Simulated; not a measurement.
# Calculated records

Some values are withheld and marked by numbers in brackets.

**Stack of 1T-PtSe2 under alpha-Ga2S3 ferroelectric layer, shifted by two thirds of the diagonal in a perpendicular field**

The cell holds 8 atoms: 2 Se, 1 Pt, 3 S and 2 Ga. Its edges and angles: a = 3.653 Å, b = 3.653 Å, c = 29.493 Å, α = 90.0°, β = 90.0°, γ = 120.0°. Regions: layer 1: 1T-PtSe2, 3 atoms (2 Se and 1 Pt); layer 2: alpha-Ga2S3 ferroelectric layer, 5 atoms (3 S and 2 Ga). Vacuum lies along c.

```
method                                     : plane-wave DFT, PBE-D3(BJ), built-in PAW (and 1 further level or step)
program                                    : unnamed code
settings of one run                        : cutoff 420 eV, 18×18×1 k-mesh, smearing width 0.02585 eV, 2 layers, PAW set soft 2
cost                                       : 4 runs, 9.3 min in all on 4 threads of Intel Xeon at 2.50GHz (Skylake/Cascade Lake), shared host (the runs of this entry)
notes                                      : The program’s warnings: xc potential rough in thin density. Semilocal functionals give gaps that are too small, and excitons are not included. Spin-orbit coupling is left out, which matters for the bands of elements this heavy.
gap without field                          : 1.38 eV
ionisation energy, upper face              : 6.80 eV
electron affinity, upper face              : 5.42 eV
step between the vacuum levels             : [1]
equivalent conductor thickness, atoms held : 12.5 Å
```

**Stack of honeycomb BAs under Hf2CO2 MXene, shifted by a third of the diagonal in a perpendicular field**

The cell holds 7 atoms: 1 As, 1 B, 2 O, 2 Hf and 1 C. Cell: a = 3.297 Å, b = 3.297 Å, c = 25.975 Å, α = 90.0°, β = 90.0°, γ = 120.0°. Regions: layer 1: honeycomb BAs, 2 atoms (1 As and 1 B); layer 2: Hf2CO2 MXene, 5 atoms (2 O, 2 Hf and 1 C). Vacuum lies along c.

```xyz
7
Lattice="3.2975 0.0000 0.0000 -1.6487 2.8557 0.0000 0.0000 0.0000 25.9746" Properties=species:S:1:pos:R:3
As    1.6487    0.9519    9.0000
B     0.0000    1.9038    9.0055
O     1.6487    0.9519   12.3965
Hf    0.0000    0.0000   13.3137
C     0.0000    1.9038   14.6835
Hf    1.6487    0.9519   16.0542
O     0.0000    0.0000   16.9746
```

```
method                                     : plane-wave DFT, PBE-D3(BJ), built-in PAW (and 1 further level or step)
program                                    : unnamed code
settings of one run                        : cutoff 420 eV, 18×18×1 k-mesh, smearing width 0.02585 eV, 2 layers, PAW set soft 2
cost                                       : 4 runs, 15 min in all on 2 threads of Intel Xeon at 2.50GHz (Skylake/Cascade Lake), shared host (the runs of this entry)
notes                                      : The program’s warnings: xc potential rough in thin density. Semilocal functionals give gaps that are too small, and excitons are not included. Spin-orbit coupling is left out, which matters for the bands of elements this heavy. The MXene’s terminations sit over the metal atoms of its far layer; the site over carbon or nitrogen, which some compounds prefer, was not run.
gap without field                          : 0.399 eV
ionisation energy, upper face              : 4.65 eV
electron affinity, upper face              : 4.25 eV
step between the vacuum levels             : -0.106 eV
equivalent conductor thickness, atoms held : 8.36 Å
```

The induced dipole equals that of a perfect conductor 8.36 Å thick, while the outer atoms lie 7.97 Å apart; an out-of-plane ε follows only once a thickness t is chosen, by 1 − 1/ε = 8.36 Å / t. The two faces differ: the vacuum level above lies 0.11 eV lower than the one below.

**Question.** What are the withheld values?

[1] step between the vacuum levels (1T-PtSe2 under alpha-Ga2S3 ferroelectric layer, AC): 1.25 eV. The two faces differ: the vacuum level above lies 1.25 eV higher than the one below.

[Logs are printed without paths, hosts, clocks, repeated set-up lines and the standing remarks that a program may print on its own settings, such as how far it seeks lower states.]

[Hosts, paths, dates, database ids (printed as entryN), source tags and the programs' standing remarks are cut or masked in the printed files.]

[Maps of the electrostatic potential energy from the program leave out the sawtooth potential of an applied field or a dipole correction, so their vacuum need not be flat; planar profiles and work functions include it.]
